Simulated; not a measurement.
# Sensitivity of the G0W0 gap of Si2WN4 (MoSi2N4-type monolayer)

Aim: change settings of a G0W0 run on Si2WN4 (MoSi2N4-type monolayer) and see what moves.

Main program and level: unnamed code; G0W0 on PBE, plane waves, PAW; PAW set soft_1.

Most raw output is cut from this account.

In doubt: GW ran without a cut-off Coulomb interaction for the vacuum (step 4), so the values of those runs are not to be relied on.

## (1) The starting structure

The cell holds 7 atoms: 1 W, 4 N and 2 Si. Cell: a = 2.914 Å, b = 2.914 Å, c = 37.200 Å, α = 90.0°, β = 90.0°, γ = 120.0°. It derives from N4Si2W1. Vacuum lies along c.

Coordinates:

```xyz
7
Lattice="2.9140 0.0000 0.0000 -1.4570 2.5236 0.0000 0.0000 0.0000 37.2000" Properties=species:S:1:pos:R:3
W     0.0000    0.0000   18.6000
N     0.0000    1.6824   19.8542
N     0.0000    1.6824   17.3458
Si    0.0000    1.6824   21.6019
Si    0.0000    1.6824   15.5981
N     1.4570    0.8412   22.1060
N     1.4570    0.8412   15.0940
```

The structure was relaxed with PBE. The runs that relaxed it are not among those shown. Spin-orbit coupling is left out unless a step names it. The Coulomb interaction is cut off across the vacuum.

## (2) The base run: 6×6×1 mesh, 187 empty bands, screening to 45 eV, PAW set soft_1 files

G0W0 replaces the xc potential by the self-energy, built once from these orbitals. Only a window of levels is corrected, while the sums run over the empty bands that the input names. This step takes PAW set soft_1 files.

Contents of input.yaml:

```yaml
crystal:
  lattice:
    - [2.9139583244, 0.0, 0.0]
    - [-1.4569791622, 2.5235619345, 0.0]
    - [0.0, 0.0, 37.2]
  atoms:
    - { symbol: W, position: [0.0, 0.0, 0.5] }
    - { symbol: "N", position: [0.3333333333, 0.6666666667, 0.5337160717] }
    - { symbol: "N", position: [0.3333333333, 0.6666666667, 0.4662839283] }
    - { symbol: Si, position: [0.3333333333, 0.6666666667, 0.5806952339] }
    - { symbol: Si, position: [0.3333333333, 0.6666666667, 0.4193047661] }
    - { symbol: "N", position: [0.6666666667, 0.3333333333, 0.5942480184] }
    - { symbol: "N", position: [0.6666666667, 0.3333333333, 0.4057519816] }
  periodic: [true, true, false]
kpoints:
  mp_grid: { grid: [6, 6, 1] }
hamiltonian:
  xc: pbe
  pseudopotentials: { kind: paw, paw: { folder: soft_1 } }
scf:
  occupations: { method: fixed }
gw:
  n_empty_bands: 187
  ecut_chi: 45.0
  qp_bands: [v2, c2]
  qp_kpoints: band_edges
  screening: { model: contour_deformation }
```

Launch:

```sh
dft run input.yaml --threads 3 --pin off --max-ram 92160MiB --backend cuda --events-out ev --progress --plain --runs-dir out --devices 1 --max-vram 13GiB
```

Elapsed: 12 s, on 1 × NVIDIA H100 80GB HBM3 (shared by 6 runs) with 3 threads of AMD EPYC 7R13 (Zen 3), shared host; peak memory 1.3 GiB; 14 s of CPU time.

Numbers from this step:

| Item | Value |
| --- | --- |
| bands summed | 208 |
| plane waves in the screening matrix | 215 |
| q-points in the mesh | 36 |
| G0W0 gap on the mesh | 2.958 eV |
| k of the valence top | 0, 0, 0 |
| k of the conduction bottom | 0.3333, 0.3333, 0 |
| starting gap on the mesh | 2.049 eV |
| Z at the valence top | 0.7783 |
| Z at the conduction bottom | 0.7780 |
| least direct G0W0 gap on the computed points | 3.217 eV |

The gap on the mesh goes from 2.05 eV to 2.96 eV, a correction of +0.91 eV. Between the two edge states, bare exchange in place of the xc potential would open the gap by 5.26 eV, and correlation takes back 4.35 eV.

## (3) Variant: taller cell

The cell differs from the one that the last finished run ended in (c 37.200 → 49.200 Å).

Contents of input.yaml:

```yaml
crystal:
  lattice:
    - [2.9139583244, 0.0, 0.0]
    - [-1.4569791622, 2.5235619345, 0.0]
    - [0.0, 0.0, 49.2]
  atoms:
    - { symbol: W, position: [0.0, 0.0, 0.5] }
    - { symbol: "N", position: [0.3333333333, 0.6666666667, 0.5254926396] }
    - { symbol: "N", position: [0.3333333333, 0.6666666667, 0.4745073604] }
    - { symbol: Si, position: [0.3333333333, 0.6666666667, 0.5610134695] }
    - { symbol: Si, position: [0.3333333333, 0.6666666667, 0.4389865305] }
    - { symbol: "N", position: [0.6666666667, 0.3333333333, 0.5712606969] }
    - { symbol: "N", position: [0.6666666667, 0.3333333333, 0.4287393031] }
  periodic: [true, true, false]
kpoints:
  mp_grid: { grid: [6, 6, 1] }
hamiltonian:
  xc: pbe
  pseudopotentials: { kind: paw, paw: { folder: soft_1 } }
scf:
  occupations: { method: fixed }
gw:
  n_empty_bands: 247
  ecut_chi: 45.0
  qp_bands: [v2, c2]
  qp_kpoints: band_edges
  screening: { model: contour_deformation }
```

The job ended after 16 s (1 × NVIDIA H100 80GB HBM3 (shared by 6 runs) with 3 threads; peak memory 1.4 GiB).

The G0W0 gap on the mesh is 2.958 eV.

Against the base:

```
        setting  base  variant
    empty bands   187      247
cell height (Å)  37.2     49.2
```

```
                                    quantity  variant   base
                    starting gap on the mesh    2.049  2.049
                        G0W0 gap on the mesh    2.958  2.958
least direct G0W0 gap on the computed points    3.217  3.217
                        Z at the valence top    0.778  0.778
                  Z at the conduction bottom    0.778  0.778
```

## (4) Variant: repeated sheets, Coulomb interaction not cut

The cell differs from the one that the last finished run ended in (c 49.200 → 31.000 Å).

Contents of input.yaml:

```yaml
crystal:
  lattice:
    - [2.9139583244, 0.0, 0.0]
    - [-1.4569791622, 2.5235619345, 0.0]
    - [0.0, 0.0, 31.0]
  atoms:
    - { symbol: W, position: [0.0, 0.0, 0.5] }
    - { symbol: "N", position: [0.3333333333, 0.6666666667, 0.540459286] }
    - { symbol: "N", position: [0.3333333333, 0.6666666667, 0.459540714] }
    - { symbol: Si, position: [0.3333333333, 0.6666666667, 0.5968342806] }
    - { symbol: Si, position: [0.3333333333, 0.6666666667, 0.4031657194] }
    - { symbol: "N", position: [0.6666666667, 0.3333333333, 0.6130976221] }
    - { symbol: "N", position: [0.6666666667, 0.3333333333, 0.3869023779] }
  periodic: [true, true, true]
kpoints:
  mp_grid: { grid: [6, 6, 1] }
hamiltonian:
  xc: pbe
  pseudopotentials: { kind: paw, paw: { folder: soft_1 } }
scf:
  occupations: { method: fixed }
gw:
  n_empty_bands: 156
  ecut_chi: 45.0
  qp_bands: [v2, c2]
  qp_kpoints: band_edges
  screening: { model: contour_deformation }
```

It took 11 s on 1 × NVIDIA H100 80GB HBM3 (shared by 6 runs) with 3 threads; peak memory 1.2 GiB.

Against the base:

```
        setting               base  variant
    empty bands                187      156
cell height (Å)               37.2     31.0
Coulomb cut-off  across the vacuum     none
```

```
                                    quantity  variant   base
                    starting gap on the mesh    2.048  2.049
                        G0W0 gap on the mesh    2.903  2.958
least direct G0W0 gap on the computed points    3.160  3.217
                        Z at the valence top    0.778  0.778
                  Z at the conduction bottom    0.777  0.778
```

## (5) What came out

- base: 2.96 eV, 12 s
- taller cell: 2.96 eV, 16 s
- repeated sheets, Coulomb interaction not cut: 2.90 eV, 11 s

In words: Taller cell: the gap moves by +0.00 eV. The variant differs from the base in empty bands and cell height together, so the change can't be laid to one of them. Repeated sheets, Coulomb interaction not cut: the gap moves by −0.06 eV; such settings are too crude to quote. The variant differs from the base in empty bands, cell height and Coulomb cut-off together, so the change can't be laid to one of them. All runs here use a coarse mesh and modest cutoffs; they test settings and are not final values. The mesh in the plane is coarse for a sheet; gap and any exciton binding can still move on denser ones. The many-body steps are scalar-relativistic: spin-orbit coupling is not in them.

[Paths, hosts, dates, memory and timing lines, banners, echoed tables and standing remarks are left out of the program output.]

[Logs are printed without paths, hosts, clocks, repeated set-up lines and the standing remarks that a program may print on its own settings, such as how far it seeks lower states.]

[Runs of the session that timed out or met a known fault of the program may be left out.]

[Cells called generated may have been cut or substituted from an entry of the Crystallography Open Database or the Materials Project.]

[Hosts, paths, dates, database ids (printed as entryN), source tags and the programs' standing remarks are cut or masked in the printed files.]
